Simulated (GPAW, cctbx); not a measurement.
## MgFe2Te4: deformation density and structure factors from DFT

Question: by how much does bonding change the X-ray structure factors of MgFe2Te4, how firmly does DFT give the change, and what does a routine refinement make of it?

The cell comes from substitution in a known structure type and wasn't matched to any measured phase. All numbers below are calculated.

**1. Find the equilibrium geometry**

The density hangs on the geometry, so cell and atoms are relaxed first, with the symmetry held. The cutoff is set higher than for the density because stress converges slowly with plane waves.

Settings: GPAW 26.7.0, PBE, 570 eV, 4×4×4 k-points, Fermi–Dirac width 0.1 eV, spin-polarised, BFGS to 0.03 eV/Å.

```text
cell
1.0
     5.847000000    0.000000000    0.000000000
     0.000000000    5.847000000    0.000000000
    -2.923500000   -2.923500000    6.252500000
Te Fe Mg
4 2 1
Direct
0.594800000 0.594800000 0.755400000
0.160600000 0.160600000 0.755400000
0.839400000 0.405200000 0.244600000
0.405200000 0.839400000 0.244600000
0.750000000 0.250000000 0.500000000
0.250000000 0.750000000 0.500000000
0.000000000 0.000000000 0.000000000
```

```console
$ OMP_NUM_THREADS=1 mpirun -n 4 gpaw python run.py > gpaw.log
```

```text
BFGS:    0      -32.663187        0.443527
BFGS:    1      -32.675063        0.410032
BFGS:    2      -32.741132        0.046318
BFGS:    3      -32.741329        0.040408
...
BFGS:    6      -32.743664        0.044644
BFGS:    7      -32.744785        0.037082
BFGS:    8      -32.745194        0.026170
cell  5.8587 5.8587 7.4840  113.04 113.04 90.00
volume 213.941 A^3, largest force 0.017 eV/A, largest stress 0.10 GPa
```

After 8 steps the volume has changed by +0.1 % and the energy by -0.082 eV; the largest stress left is 0.10 GPa. It took 7.6 min on 4 cores of Arm Neoverse V2 (shared host), peak memory 1.8 GiB.

Relaxed structure: I-42m (no. 121), a = 5.8587 Å, b = 5.8587 Å, c = 12.4657 Å, α = 90.00°, β = 90.00°, γ = 90.00°.

| atom | mult. | x | y | z |
| --- | --- | --- | --- | --- |
| Te1 | 8 | 0.7786 | 0.2214 | 0.3707 |
| Fe1 | 4 | 0 | 1/2 | 1/4 |
| Mg1 | 2 | 0 | 0 | 0 |

**2. The all-electron density**

X-rays see the whole electron density, so the PAW density is rebuilt with its core regions. Subtracting spherical free atoms from the same code cancels the cores and leaves the deformation density Δρ, the part due to bonding.

Settings: PBE, 450 eV, 5×5×5 k-points, Fermi–Dirac width 0.1 eV, spin-polarised; primitive cell of 7 atoms.

```console
$ OMP_NUM_THREADS=1 mpirun -n 4 gpaw python run.py > gpaw.log
```

```text
|iter:   1|       0s |  -34.576227 | +0.07 |       |  +6.0070|
|iter:   2|       4s |  -32.497917 | -1.12 | -0.72 |  +5.8905|
|iter:   3|       8s |  -32.461110 | -2.43 | -1.18 |  +5.9117|
...
|iter:  13|      46s |  -32.493294c| -7.23 | -3.96 |  +6.9518|
|iter:  14|      50s |  -32.493331c| -6.82 | -4.14c|  +6.9487|
|iter:  15|      54s |  -32.493355c| -7.49c| -4.39c|  +6.9484|
```

```text
gpts.py:43: UserWarning: Initial realspace grid (30,30,40) inconsistent with symmetries.
gpts.py:43: UserWarning: Initial realspace grid (30,30,40) inconsistent with symmetries.
gpts.py:43: UserWarning: Initial realspace grid (30,30,40) inconsistent with symmetries.
gpts.py:43: UserWarning: Initial realspace grid (30,30,40) inconsistent with symmetries.
gpts.py:70: UserWarning: Using symmetrized grid: (40,40,40).
gpts.py:70: UserWarning: Using symmetrized grid: (40,40,40).
gpts.py:70: UserWarning: Using symmetrized grid: (40,40,40).
gpts.py:70: UserWarning: Using symmetrized grid: (40,40,40).
grid (80, 80, 80)  electrons 272.000  moved by bonding 1.247 e
deformation density beyond 0.5 A of the nuclei: max 0.200, min -0.061 e/A^3
atom        x       y       z   Voronoi charge  moment
Te1    0.1493  0.5921  0.7414     -0.046       0.04
Te2    0.5921  0.1493  0.7414     -0.046       0.04
Te3    0.8507  0.8507  0.2586     -0.046       0.04
Te4    0.4079  0.4079  0.2586     -0.046       0.04
Fe5    0.2500  0.7500  0.5000     -0.043       2.88
Fe6    0.7500  0.2500  0.5000     -0.043       2.88
Mg7    0.0000  0.0000  0.0000      0.268       0.03
mean inner potential of superposed free atoms 13.991 V
total magnetic moment 6.948 muB
```

Deformation density in a plane through the shortest contact of the Te atom at the origin, in 0.01 e/Å³ (clipped at ±99); x from -1.6 to 4.2 Å, y from 2.4 down to -2.4 Å:

```text
  4   .   .   .  -2  -4  -2  -1  -1  -1  -1   0   0   0  -1  -1
  2  10   9   4   0  -2  -1  -1  -1  -1  -1  -1   0   0  -1  -1
 -1   0   3   6   5   2   0   0  -1  -1  -1  -1   0   0   0   0
  0   1   5   9   7   3   1   0   0  -2  -3  -2   0   0   0   0
  0   1   3   4   0  -2  -1   2   1  -2  -4  -1   1  -1  -1  -1
 -1  -1  -1  -3   .  -3  -2   6   5   2   9   .  12  -2  -2  -1
 -1  -1  -1   .   .   .  -2   8   8   3   .   .   .  -4  -4  -2
  0  -1   1  -1   .  -2   0   6   5   2  22   .   6  -2  -2  -1
  0   0   1   1   1  -1   0   2   1   0   1   3   5   3   1   0
  0   0   0   0   0  -1  -1   0   0   0   1   6   8   6   2   0
  0   0   0   0   0  -1  -1   0   0   0   2   4   4   0  -2   0
  0   0   0   0   0   0  -1   0   0   0   0  -1  -4  -5  -6   1
  0   0   0   0   0   0   0  -1  -1   0   0  -1  -4  -1  -5   2
```

Atoms in or within 0.15 Å of the plane: Te (0.0, 0.0), Fe (2.6, 0.0) Å. Dots mark points within about 0.45 Å of a nucleus; large values next to them are atomic features.

Te gains most (-0.05 e) and Mg loses most (+0.27 e), as electronegativity suggests. Such charges fall far short of formal ones, since overlapping free atoms already put density on their neighbours. Along the shortest contact from the Te atom at the map's origin, Te–Fe at 2.57 Å, Δρ is +0.09 e/Å³ at the midpoint: a bond charge, the mark of covalency. At the midpoints of other shortest contacts it is +0.07 (Te–Mg, 2.82 Å) e/Å³. Point values carry grid noise of about 0.01 e/Å³. The cell's moment is 6.95 μB; the largest inside an atomic sphere is 2.88 μB. The run needed 15 iterations, 65 s.

**3. Structure factors**

The Fourier components of Δρ, added to those of the free atoms, give the static X-ray structure factors; the Mott–Bethe relation turns them into the Fourier components V of the potential that fast electrons feel.

```text
static structure factors of the conventional cell: F in electrons, V (Mott-Bethe) in volts
   h  k  l      d  |F| table  |F| free   |F| DFT   change   |V| free  |V| DFT  change %
   0  0  2  6.2328    97.128    97.198    97.854    0.657     2.215    1.942    -12.3
   1  0  1  5.3023    26.602    26.546    26.719    0.173     0.198    0.146    -26.4
   1  1  0  4.1427    59.554    59.559    60.169    0.610     1.308    1.196     -8.6
   1  1  2  3.4501   365.320   365.536   366.316    0.780     7.187    7.086     -1.4
   1  0  3  3.3893    68.214    68.286    68.170   -0.116     1.533    1.548      0.9
   0  0  4  3.1164   246.739   247.073   247.053   -0.020     4.004    4.006      0.1
   2  0  0  2.9293   222.936   223.331   223.273   -0.058     3.495    3.500      0.2
   2  0  2  2.6511    46.827    46.544    46.992    0.448     0.932    0.898     -3.6
   2  1  1  2.5641   101.420   101.475   101.282   -0.194     1.800    1.814      0.8
   1  1  4  2.4904    81.084    80.816    81.015    0.198     1.469    1.455     -0.9
   1  0  5  2.2941    52.114    52.103    51.933   -0.171     0.956    0.966      1.0
   2  1  3  2.2163    75.890    75.951    75.717   -0.235     1.151    1.165      1.2
   2  0  4  2.1344   386.785   386.494   386.182   -0.312     6.275    6.290      0.2
   0  0  6  2.0776     7.523     7.115     7.174    0.059     0.258    0.256     -1.1
```

The largest X-ray change is +0.78 e on 112, 0.2 % of |F|. For electrons V goes as (Z − F)/g², so a change of F counts against Z − F, which is small at low angle and wherever the atoms' terms cancel: |V| of 101 moves by -26.4 % (0.20 to 0.15 V) against +0.7 % in |F|. The last three rows still change by up to 0.31 e; the table stops while the angles are still low. The tabulated Hartree–Fock atoms differ from the free DFT atoms by up to 0.41 e, so the choice of reference atom matters too.

**4. The functional ladder**

The same geometry is run with other functionals, to see whether the bonding signal is larger than the spread between approximations. Free atoms are LDA for LDA and PBE otherwise; meta-GGAs and hybrids keep PBE cores. Any other changed setting is in the row's label.

```csv
run,ΔF 112 (e),ΔF 002 (e),ΔF 110 (e),q(Te) (e),moved (e),time
PBE,+0.780,+0.657,+0.610,-0.046,1.247,65 s
LDA,+0.663,+0.705,+0.681,-0.028,1.170,65 s
r2SCAN,+0.872,+0.475,+0.300,-0.115,1.519,4 min
```

At the base's settings ΔF(112) spans +0.663 to +0.872 e, a spread of 27 % of the PBE value; over the three listed reflections the spread is at most 62 %, so the sign holds and the size hangs on the functional. The magnetic state differs between the runs (cell moments PBE 6.95, LDA 6.51, r2SCAN 8.46 μB), and that enters the spread. Times are from shared hosts.

**5. Refining ordinary atoms against data with bonding**

Routine crystallography fits spherical atoms. To see the bias, intensities are simulated from tabulated atoms plus the DFT change ΔF, so that bonding alone can misfit (9798 reflections of the full sphere, merged to the counts below, to 0.45 Å, 1.5 % proportional noise plus counting noise, assumed isotropic U as listed, Δρ smeared by the mean U) and refined with cctbx over different ranges.

| range | data | R1 | GooF | U Te1 (true 0.006) | U Fe1 (true 0.0077) | U Mg1 (true 0.0098) | largest shift (Å) | Δρ max, min (e/Å³) |
| --- | --- | --- | --- | --- | --- | --- | --- | --- |
| all data | 1330 | 0.0048 | 0.93 | 0.0060 | 0.0077 | 0.0098 | 0.0001 | 0.32, -0.29 |
| low resolution, d > 0.84 | 220 | 0.0040 | 1.10 | 0.0060 | 0.0077 | 0.0098 | 0.0001 | 0.16, -0.13 |
| high order, d < 0.75 | 1030 | 0.0052 | 0.88 | 0.0060 | 0.0077 | 0.0098 | 0.0001 | 0.24, -0.21 |
| occupancies free, d > 0.7 | 368 | 0.0041 | 1.05 | 0.0060 | 0.0075 | 0.0094 | 0.0000 | 0.18, -0.17 |

With all data GooF is 0.93, so at this noise the bonding hardly shows; the top residual peak lies 1.01 Å from Te and 2.43 Å from Mg. No U is off by more than 3 s.u. at low resolution. With Te1 held at 1 and the scale free, the other occupancies refine to Fe1 0.996(0.002) and Mg1 0.990(0.006), within three s.u. of full.

**6. Answer**

Bonding moves 1.25 e in the primitive cell of MgFe2Te4 and changes the structure factors of the conventional cell in the table above by at most 0.78 e (112, 0.2 %), and among reflections above 2 % of the strongest by up to 1.0 % (110). The shortest bond, Te–Fe, has Δρ = +0.09 e/Å³ at its midpoint, a covalent bond charge. At the base's settings ΔF(112) spans +0.663 to +0.872 e, a spread of 27 % of the PBE value; over the three listed reflections the spread is at most 62 %, so the sign holds and the size hangs on the functional. With all data GooF is 0.93, so at this noise the bonding hardly shows. Limits: static density, frozen cores, no spin–orbit coupling; a ferromagnetic start is the only order tried, and the real ground state may be antiferromagnetic or insulating.

[Outputs are excerpts: Python notices, other lines and further rows are left out; steps that failed or that the build refused (PBEsol, TPSS) are not shown.]

[Logs are printed without paths, hosts, clocks, repeated set-up lines and the standing remarks that a program may print on its own settings, such as how far it seeks lower states.]
